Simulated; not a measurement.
## Cs on Ru(0001): change of the work function

How does one ordered layer of Cs (fcc site) change the work function of Ru(0001), and what dipole does each adsorbate carry?

Program: an electronic-structure code. Level of theory: plane-wave DFT, RPBE, built-in PAW. Results are calculated unless marked as measured.

**1. The starting structure**

The cell holds 4 atoms: 4 Ru. Its edges and angles: a = 2.700 Å, b = 2.700 Å, c = 24.415 Å, α = 90.0°, β = 90.0°, γ = 60.0°. Vacuum lies along c.

**2. The clean slab**

The bare slab comes first, as the zero from which every change is counted. The two lowest layers are held at bulk places and the upper ones relax. The dipole correction removes the false field that a one-sided slab makes across the periodic vacuum, so each face gets a flat vacuum level of its own.

input.yaml reads:

```yaml
crystal:
  lattice:
    - [2.7, 0.0, 0.0]
    - [1.35, 2.3382685902, 0.0]
    - [0.0, 0.0, 24.4152]
  atoms:
    - { symbol: Ru, position: [0.6666666667, 0.6666666667, 0.3686228251] }
    - { symbol: Ru, position: [0.0, 0.0, 0.4562076084] }
    - { symbol: Ru, position: [0.6666666667, 0.6666666667, 0.5437923916] }
    - { symbol: Ru, position: [0.0, 0.0, 0.6313771749] }
kpoints:
  mp_grid: { grid: [13, 13, 1] }
hamiltonian:
  xc: rpbe
scf:
  occupations: { method: fermi_dirac, width: 0.1 }
  convergence: { dr2_threshold: 1.0e-08 }
efield:
  axis: 3
  dipole_correction: true
  ramp_position: 0.97
  ramp_width: 0.06
relax:
  f_tol: 0.02
  max_steps: 60
  constraints: [{ sites: [0, 1] }]
output:
  write_potential: true
  write_density: true
  volumetric_format: npy
```

On the command line:

```sh
$ dft run input.yaml --threads 4 --pin off --max-ram 6144MiB --backend cpu --events-out ev --progress --plain --runs-dir out
```

Numbers of over 12 decimals in the logs are rounded to 6 here.

The log of the run:

```text
Engine: dft, aarch64-unknown-linux-gnu
Pseudopotentials: kind: paw
Pseudopotential: Ru, paw, valence charge 16, recommended cutoff 420 eV (normal), Ru.paw
Functional definition: RPBE
  parameter kappa = 0.804
  parameter beta = 0.066725
  exchange = rpbe_x(kappa = kappa, mu = beta*pi^2/3)
  correlation = pbe_c(beta = beta)
Crystal: 4 atoms, lattice volume = 154.141 Å³
Basis set: ecut = 420 eV, 3063 PW (Γ), exchange–correlation on 40×40×360 points (8 copies of the dense FFT grid, shifted against one another)
Bands: 39, of which v1, the nominal top of the filled ones, is band 32 counted from 1 (31 counted from 0)
Symmetry: 6 space group operations
k-points: 21 of 169 (time reversal used)
Non-local potential: Ru, projectors of the file, l = 0: 3, l = 1: 2, l = 2: 2, l = 3: 1
PAW form: soft (Blöchl's): semilocal exchange-correlation on the pseudo side does not see the compensation charge
PAW frozen core: Ru, regenerated for the run's functional, and the local potential with it (the file was generated under x = pbe(κ = 0.804, μ = 0.219515), c = pbe(β = 0.066725))
PAW one-centre angular grid: Ru, 590 points (default); XC on 64 Gauss nodes
Initial density: superposition of atomic densities (neutral atoms: chi_scale 0, normalization atom), corrected by the library's trained network
Initial wavefunctions: pseudopotential atomic-orbital guess
Functional: x = rpbe, c = pbe(β = 0.066725)
SCF iter   1: F=—  HF=-23542.055899 eV  |F-HF|=—  |Δ(HF+E_count)|=         —  Δρ=7.69e-3  dr2=2.80e-1  ethr=1.77e-3  p=0.000 e·Å  D=2.55e-14 V/Å  ΔV_dip=-0.00 eV  dr2_dipole=1.83e-7  V_vac-E_F(+/−)=4.68/4.68 eV  ⟨swp⟩=7.6  Hψ=3628  notcnv=0
efield: sawtooth ramp at fractional position 0.9700 (set: `efield.ramp_position`, or a place that a band, a saddle search or an elastic batch's reference lends), width 0.0600; the density the first Hamiltonian is built on has a dipole p = 0.000 e·Å; the dipole correction subtracts the counter field D = 2.55e-14 V/Å, which shifts the + side's vacuum level by -0.00 eV against the − side's; the planar-averaged density in the ramp window peaks in size at 5.1e-6 e/Å³
preconditioner: auto → LDOS  [metal: Δε(μ)=0.025 eV  Ē_g=4.706 eV  σ=0.100 eV  W_gap=0.06  n_scr=18 (ndim 8)  ℏωp=16.9 eV  f_vac=0.584  D(μ)=4.89/eV (n_scr^D=18)  β→1.0]
SCF iter   2: F=—  HF=-23542.055300 eV  |F-HF|=—  |Δ(HF+E_count)|=   5.99e-4  Δρ=2.69e-3  dr2=1.78e-2  ethr=4.38e-4  p=-0.000 e·Å  D=-8.12e-6 V/Å  ΔV_dip=0.00 eV  dr2_dipole=1.27e-7  V_vac-E_F(+/−)=4.83/4.83 eV  ⟨swp⟩=2.0  Hψ=1062  notcnv=0
SCF iter   3: F=—  HF=-23542.053787 eV  |F-HF|=—  |Δ(HF+E_count)|=   1.51e-3  Δρ=5.79e-4  dr2=8.60e-4  ethr=2.77e-5  p=-0.000 e·Å  D=-4.40e-6 V/Å  ΔV_dip=0.00 eV  dr2_dipole=2.86e-13  V_vac-E_F(+/−)=4.89/4.89 eV  ⟨swp⟩=2.4  Hψ=1308  notcnv=0
SCF iter   4: F=—  HF=-23542.053745 eV  |F-HF|=—  |Δ(HF+E_count)|=   4.25e-5  Δρ=1.50e-4  dr2=9.91e-5  ethr=1.34e-6  p=-0.000 e·Å  D=-2.25e-6 V/Å  ΔV_dip=0.00 eV  dr2_dipole=1.55e-8  V_vac-E_F(+/−)=4.89/4.89 eV  ⟨swp⟩=2.3  Hψ=1289  notcnv=0
SCF iter   5: F=—  HF=-23542.053731 eV  |F-HF|=—  |Δ(HF+E_count)|=   1.37e-5  Δρ=5.03e-5  dr2=7.01e-6  ethr=1.55e-7  p=-0.000 e·Å  D=-1.58e-6 V/Å  ΔV_dip=0.00 eV  dr2_dipole=3.26e-10  V_vac-E_F(+/−)=4.90/4.90 eV  ⟨swp⟩=3.0  Hψ=1454  notcnv=0
SCF iter   6: F=—  HF=-23542.053735 eV  |F-HF|=—  |Δ(HF+E_count)|=   3.94e-6  Δρ=1.70e-5  dr2=1.11e-6  ethr=1.10e-8  p=-0.000 e·Å  D=-1.70e-6 V/Å  ΔV_dip=0.00 eV  dr2_dipole=6.43e-10  V_vac-E_F(+/−)=4.90/4.90 eV  ⟨swp⟩=2.6  Hψ=1381  notcnv=0
SCF iter   7: F=—  HF=-23542.053735 eV  |F-HF|=—  |Δ(HF+E_count)|=   5.96e-8  Δρ=7.04e-6  dr2=1.57e-7  ethr=1.73e-9  p=-0.000 e·Å  D=-6.22e-7 V/Å  ΔV_dip=0.00 eV  dr2_dipole=1.98e-11  V_vac-E_F(+/−)=4.91/4.91 eV  ⟨swp⟩=2.3  Hψ=1346  notcnv=0
SCF iter   8: F=—  HF=-23542.053735 eV  |F-HF|=—  |Δ(HF+E_count)|=   1.49e-7  Δρ=2.73e-6  dr2=1.21e-8  ethr=2.46e-10  p=-0.000 e·Å  D=-3.99e-7 V/Å  ΔV_dip=0.00 eV  dr2_dipole=1.40e-11  V_vac-E_F(+/−)=4.91/4.91 eV  ⟨swp⟩=2.2  Hψ=1221  notcnv=0
SCF iter   9: F=-23542.053735 eV  HF=-23542.053735 eV  |F-HF|=2.65e-9  |Δ(HF+E_count)|=   4.12e-8  Δρ=5.59e-7  dr2=3.57e-10  ethr=1.56e-11  p=-0.000 e·Å  D=-1.05e-7 V/Å  ΔV_dip=0.00 eV  dr2_dipole=2.15e-12  V_vac-E_F(+/−)=4.91/4.91 eV  ⟨swp⟩=10.4  Hψ=6071  notcnv=0
SCF 1 converged in 9 iterations: F = -23542.053735 eV  dr2 = 3.57e-10
  greatest PAW one-centre occupation: 0.997 electrons in one spin orbital (limit 2), on the Ru atom at site 3 (counted from 0), in its partial waves of l = 0
relax step   1: F+E_penalty+E_count = -23542.05373503 eV  Δ(F+E_penalty+E_count) = +0.000e0 eV  max|allowed force component| = 5.715e-1 eV/Å  Δτ_max = 0.0000 Å  (9 SCF iters, accepted)
Initial density: handed on by an earlier stage of this run
Initial wavefunctions: those handed on with the density
iter 1 solved again at ethr=1.10e-5 eV; its pass at ethr=3.10e-3 eV (dr2=7.01e-3 eV) is discarded
SCF iter   1: F=—  HF=-23542.065765 eV  |F-HF|=—  |Δ(HF+E_count)|=         —  Δρ=2.03e-3  dr2=6.84e-3  ethr=1.10e-5  p=-0.000 e·Å  D=-1.20e-7 V/Å  ΔV_dip=0.00 eV  dr2_dipole=2.74e-4  V_vac-E_F(+/−)=4.90/4.90 eV  ⟨swp⟩=2.2  Hψ=2604  notcnv=0
efield: sawtooth ramp at fractional position 0.9700 (set: `efield.ramp_position`, or a place that a band, a saddle search or an elastic batch's reference lends), width 0.0600; the density the first Hamiltonian is built on has a dipole p = -0.000 e·Å; the dipole correction subtracts the counter field D = -1.20e-7 V/Å, which shifts the + side's vacuum level by +0.00 eV against the − side's; the planar-averaged density in the ramp window peaks in size at 1.5e-6 e/Å³
preconditioner: auto → LDOS  [metal: Δε(μ)=0.028 eV  Ē_g=4.726 eV  σ=0.100 eV  W_gap=0.07  n_scr=18 (ndim 8)  ℏωp=16.9 eV  f_vac=0.583  D(μ)=5.04/eV (n_scr^D=18)  β→1.0]
SCF iter   2: F=—  HF=-23542.065670 eV  |F-HF|=—  |Δ(HF+E_count)|=   9.50e-5  Δρ=1.14e-3  dr2=4.36e-3  ethr=1.07e-5  p=0.001 e·Å  D=1.34e-3 V/Å  ΔV_dip=-0.03 eV  dr2_dipole=1.46e-4  V_vac-E_F(+/−)=4.85/4.88 eV  ⟨swp⟩=2.5  Hψ=1664  notcnv=0
SCF iter   3: F=—  HF=-23542.064934 eV  |F-HF|=—  |Δ(HF+E_count)|=   7.37e-4  Δρ=4.21e-4  dr2=6.76e-4  ethr=6.82e-6  p=0.001 e·Å  D=8.61e-4 V/Å  ΔV_dip=-0.02 eV  dr2_dipole=1.12e-6  V_vac-E_F(+/−)=4.87/4.89 eV  ⟨swp⟩=2.0  Hψ=1187  notcnv=0
SCF iter   4: F=—  HF=-23542.064790 eV  |F-HF|=—  |Δ(HF+E_count)|=   1.43e-4  Δρ=9.80e-5  dr2=2.02e-5  ethr=1.06e-6  p=0.001 e·Å  D=9.36e-4 V/Å  ΔV_dip=-0.02 eV  dr2_dipole=8.08e-7  V_vac-E_F(+/−)=4.86/4.89 eV  ⟨swp⟩=3.3  Hψ=1595  notcnv=0
SCF iter   5: F=—  HF=-23542.064781 eV  |F-HF|=—  |Δ(HF+E_count)|=   9.34e-6  Δρ=2.74e-5  dr2=2.88e-6  ethr=3.15e-8  p=0.001 e·Å  D=1.04e-3 V/Å  ΔV_dip=-0.03 eV  dr2_dipole=7.85e-10  V_vac-E_F(+/−)=4.86/4.88 eV  ⟨swp⟩=2.5  Hψ=1405  notcnv=0
SCF iter   6: F=—  HF=-23542.064786 eV  |F-HF|=—  |Δ(HF+E_count)|=   4.42e-6  Δρ=1.08e-5  dr2=6.28e-7  ethr=4.49e-9  p=0.001 e·Å  D=1.09e-3 V/Å  ΔV_dip=-0.03 eV  dr2_dipole=1.15e-8  V_vac-E_F(+/−)=4.86/4.88 eV  ⟨swp⟩=2.1  Hψ=1240  notcnv=0
SCF iter   7: F=—  HF=-23542.064786 eV  |F-HF|=—  |Δ(HF+E_count)|=   6.84e-8  Δρ=3.82e-6  dr2=3.25e-8  ethr=9.81e-10  p=0.001 e·Å  D=1.12e-3 V/Å  ΔV_dip=-0.03 eV  dr2_dipole=4.55e-9  V_vac-E_F(+/−)=4.86/4.88 eV  ⟨swp⟩=2.1  Hψ=1228  notcnv=0
SCF iter   8: F=-23542.064786 eV  HF=-23542.064786 eV  |F-HF|=1.33e-8  |Δ(HF+E_count)|=   1.97e-8  Δρ=1.43e-6  dr2=5.46e-9  ethr=1.56e-11  p=0.001 e·Å  D=1.14e-3 V/Å  ΔV_dip=-0.03 eV  dr2_dipole=4.09e-10  V_vac-E_F(+/−)=4.86/4.88 eV  ⟨swp⟩=10.9  Hψ=6367  notcnv=0
SCF 2 converged in 8 iterations: F = -23542.064786 eV  dr2 = 5.46e-9
relax step   2: F+E_penalty+E_count = -23542.06478560 eV  Δ(F+E_penalty+E_count) = -1.105e-2 eV  max|allowed force component| = 1.143e-1 eV/Å  Δτ_max = 0.0419 Å  (8 SCF iters, accepted)
SCF iter   1: F=—  HF=-23542.065368 eV  |F-HF|=—  |Δ(HF+E_count)|=         —  Δρ=4.93e-4  dr2=2.08e-3  ethr=3.92e-6  p=0.001 e·Å  D=1.14e-3 V/Å  ΔV_dip=-0.03 eV  dr2_dipole=6.80e-4  V_vac-E_F(+/−)=4.86/4.88 eV  ⟨swp⟩=2.5  Hψ=1617  notcnv=0
efield: sawtooth ramp at fractional position 0.9700 (set: `efield.ramp_position`, or a place that a band, a saddle search or an elastic batch's reference lends), width 0.0600; the density the first Hamiltonian is built on has a dipole p = 0.001 e·Å; the dipole correction subtracts the counter field D = 1.14e-3 V/Å, which shifts the + side's vacuum level by -0.03 eV against the − side's; the planar-averaged density in the ramp window peaks in size at 1.5e-6 e/Å³
preconditioner: auto → LDOS  [metal: Δε(μ)=0.038 eV  Ē_g=4.717 eV  σ=0.100 eV  W_gap=0.09  n_scr=18 (ndim 8)  ℏωp=16.9 eV  f_vac=0.583  D(μ)=5.05/eV (n_scr^D=18)  β→1.0]
SCF iter   2: F=—  HF=-23542.065348 eV  |F-HF|=—  |Δ(HF+E_count)|=   2.06e-5  Δρ=2.05e-4  dr2=1.97e-4  ethr=3.25e-6  p=0.001 e·Å  D=9.02e-4 V/Å  ΔV_dip=-0.02 eV  dr2_dipole=9.09e-6  V_vac-E_F(+/−)=4.86/4.89 eV  ⟨swp⟩=2.0  Hψ=1211  notcnv=0
SCF iter   3: F=—  HF=-23542.065328 eV  |F-HF|=—  |Δ(HF+E_count)|=   1.99e-5  Δρ=1.36e-4  dr2=6.88e-5  ethr=3.08e-7  p=0.001 e·Å  D=9.27e-4 V/Å  ΔV_dip=-0.02 eV  dr2_dipole=2.22e-8  V_vac-E_F(+/−)=4.86/4.89 eV  ⟨swp⟩=3.0  Hψ=1672  notcnv=0
SCF iter   4: F=—  HF=-23542.065308 eV  |F-HF|=—  |Δ(HF+E_count)|=   1.97e-5  Δρ=1.86e-5  dr2=6.17e-7  ethr=1.08e-7  p=0.001 e·Å  D=9.12e-4 V/Å  ΔV_dip=-0.02 eV  dr2_dipole=1.60e-8  V_vac-E_F(+/−)=4.86/4.89 eV  ⟨swp⟩=2.4  Hψ=1265  notcnv=0
SCF iter   5: F=—  HF=-23542.065308 eV  |F-HF|=—  |Δ(HF+E_count)|=   3.71e-7  Δρ=8.03e-6  dr2=1.92e-7  ethr=9.64e-10  p=0.001 e·Å  D=9.11e-4 V/Å  ΔV_dip=-0.02 eV  dr2_dipole=4.51e-9  V_vac-E_F(+/−)=4.86/4.89 eV  ⟨swp⟩=3.1  Hψ=1786  notcnv=0
SCF iter   6: F=—  HF=-23542.065308 eV  |F-HF|=—  |Δ(HF+E_count)|=   1.70e-7  Δρ=3.96e-6  dr2=4.74e-8  ethr=3.00e-10  p=0.001 e·Å  D=9.08e-4 V/Å  ΔV_dip=-0.02 eV  dr2_dipole=1.96e-10  V_vac-E_F(+/−)=4.86/4.89 eV  ⟨swp⟩=2.3  Hψ=1340  notcnv=0
SCF iter   7: F=-23542.065308 eV  HF=-23542.065308 eV  |F-HF|=1.28e-8  |Δ(HF+E_count)|=   1.70e-8  Δρ=1.12e-6  dr2=3.03e-9  ethr=1.56e-11  p=0.001 e·Å  D=9.04e-4 V/Å  ΔV_dip=-0.02 eV  dr2_dipole=4.16e-10  V_vac-E_F(+/−)=4.86/4.89 eV  ⟨swp⟩=8.7  Hψ=6486  notcnv=0
SCF 3 converged in 7 iterations: F = -23542.065308 eV  dr2 = 3.03e-9
relax step   3: F+E_penalty+E_count = -23542.06530803 eV  Δ(F+E_penalty+E_count) = -5.224e-4 eV  max|allowed force component| = 8.338e-3 eV/Å  Δτ_max = 0.0076 Å  (7 SCF iters, accepted)
NSCF: frozen V_eff on 21 k-points
the band table was solved once a step of the walk had ended and its energy, with any forces and stress, was formed, with the checks that follow a solve (3511 applications of the Hamiltonian). They found nothing against the state; the energy, forces and stress were not computed again (output.eigenvalues in the input reference)
WARN: The input density's exchange-correlation potential varies sharply where the density is thin. Do not read a vacuum level from v_tot or v_xc, or from such a field of the output density. On a cell that repeats whose density bears no net charge and no dipole along the vacuum's axis use v_es (v_loc + v_h of the components); under efield.dipole_correction with no amplitude use v_es + v_field, which holds any external [...]
SCF converged after 7 iterations
Free energy (F): -23542.065308 eV
Harris-Foulkes:  -23542.065308 eV  (|F-HF|=1.28e-8)
Internal energy: -23541.901512 eV  (E = F + TS)
E sigma→0 (E₀):  -23541.983410 eV
Entropy (-TS):   -0.163796 eV (-40.949 meV/atom)
Fermi energy:    5.219849 eV
Dipole field:    D = 0.000935 V/Å  (p = 0.000796 e·Å, saw-weighted, corrected)
Work function:   Φ+ = 4.8638 eV   Φ− = 4.8866 eV
Levels:          The Fermi level and band energies are counted from a zero that moves with the ramp; work functions are not
--- Per-component energies (eV) ---
  E_band       = -1372.229303
  E_kinetic    = 2053.604115
  E_local      = -107931.026171  (includes V_loc(G=0)·N_el)
  E_nonlocal   = 1370.687244
  E_hartree    = 52486.094319
  E_xc         = -760.037911
  E_vxc        = -952.586073  (∫ρ·V_xc dr)
  E_paw        = -13872.234148  (= ΣΔE_a)
  E_vpaw       = -885.103768  (= ΣTr[D̂ρ^β])
  E_aug_tail   = -0.000722  (compensation charges beyond the density's cutoff)
  E_efield     = 0.000000  (sawtooth field / dipole correction)
  E_vefield    = -0.000521  (∫n·V_field dr)
  E_ewald      = 43111.412549
  E_core_change = -0.400788  (= ΣΔE_core)
  E_smearing   = -0.163796  (= −TS)
  E_closure    = -0.000000  (closes the sum)
  Σ components = -23542.065308   (vs F -23542.065308, Δ=0.00e0)
--- Forces (eV/Å), atoms counted from 1 ---
  atom   1  Ru     0.00000000     0.00000000     0.37420844
  atom   2  Ru    -0.00000000     0.00000000    -0.36304769
  atom   3  Ru    -0.00000000    -0.00000000    -0.00283791
  atom   4  Ru    -0.00000000    -0.00000000    -0.00833818
  max |Σ_I F_I| component: 1.53e-5 eV/Å
--- Band table (eV; the first three rows and the last of 21) ---
  k-point 0: bands = [... 28 lower, 3.2475, 3.2475, 3.4472, 4.4329, 4.4329, 5.3200, 5.3708, 5.3708, ... 3 higher]
  k-point 1: bands = [... 28 lower, 3.2679, 3.3908, 3.5073, 4.2809, 4.3770, 4.8863, 5.1512, 5.3199, ... 3 higher]
  k-point 2: bands = [... 28 lower, 3.3709, 3.5790, 3.8104, 3.8350, 4.2743, 4.4146, 4.9441, 5.2292, ... 3 higher]
  k-point 20: bands = [... 28 lower, 3.3084, 3.9643, 4.6048, 5.7680, 5.7899, 5.9544, 6.3692, 6.5394, ... 3 higher]
--- Relaxed structure (3 steps of the walk, 3 accepted, 0 SCFs on fresh bases) ---
  F+E_penalty+E_count = -23542.06530803 eV   max|allowed force component| = 8.338e-3 eV/Å
  atoms:
    - { symbol: Ru, position: [0.666667, 0.666667, 0.3686228251] }
    - { symbol: Ru, position: [0.0, 0.0, 0.456208] }
    - { symbol: Ru, position: [0.666667, 0.666667, 0.545369] }
    - { symbol: Ru, position: [-1.4936934582974936e-19, 0, 0.631228] }
```

The job ended after 25 s (4 threads of Arm Neoverse N1, shared host; peak memory 0.46 GiB).

Step by step:

| step | energy less that of the first step (eV) | largest force component (eV/Å) |
| --- | --- | --- |
| 1 | 0.0000 | 0.5715 |
| 2 | -0.0111 | 0.1143 |
| 3 | -0.0116 | 0.0083 |

The run keeps the 6 symmetry operations that it works with, so distortions that break them were not tested.

The atoms that moved most (Å):

```
atom     dx     dy     dz  length
 Ru3  0.000  0.000  0.038   0.038
```

Numbers from this step:

```yaml
energy_at_zero_smearing: -23541.9834 eV
work_function_upper_face: 4.864 eV
work_function_lower_face: 4.887 eV
dipole_along_the_normal: 7.96e-4 e·Å
step_between_the_vacuum_levels: -0.02283 eV
```

Running mean over 2.138 Å of the planar mean; the ramp of the sawtooth is left out. Table of electron's electrostatic potential energy less the Fermi level by z:

```csv
z (Å),electron's electrostatic potential energy less the Fermi level (eV)
3.0,4.89
3.5,4.89
4.0,4.89
4.5,4.88
5.0,4.88
5.5,4.86
6.0,4.79
6.5,4.57
7.0,3.75
7.5,0.581
8.0,-6.40
8.5,-12.4
9.0,-14.3
9.5,-14.6
10.0,-14.7
10.5,-14.8
11.0,-14.8
11.5,-14.7
12.0,-14.4
12.5,-14.4
13.0,-14.8
13.5,-15.0
14.0,-15.3
14.5,-15.3
15.0,-14.9
15.5,-14.3
16.0,-11.8
16.5,-5.07
17.0,1.42
17.5,3.97
18.0,4.60
18.5,4.79
19.0,4.84
19.5,4.86
20.0,4.86
20.5,4.86
21.0,4.86
```

The relaxation took 3 steps and lowered the energy by 0.012 eV; the largest force on the free atoms ends at 0.0083 eV/Å.

The work function of the upper face is 4.86 eV.

(Part 1 of 4 ends here.)

[Logs are printed without paths, hosts, clocks, repeated set-up lines and the standing remarks that a program may print on its own settings, such as how far it seeks lower states.]

[Hosts, paths, dates, database ids (printed as entryN), source tags and the programs' standing remarks are cut or masked in the printed files.]

[Maps of the electrostatic potential energy from the program leave out the sawtooth potential of an applied field or a dipole correction, so their vacuum need not be flat; planar profiles and work functions include it.]
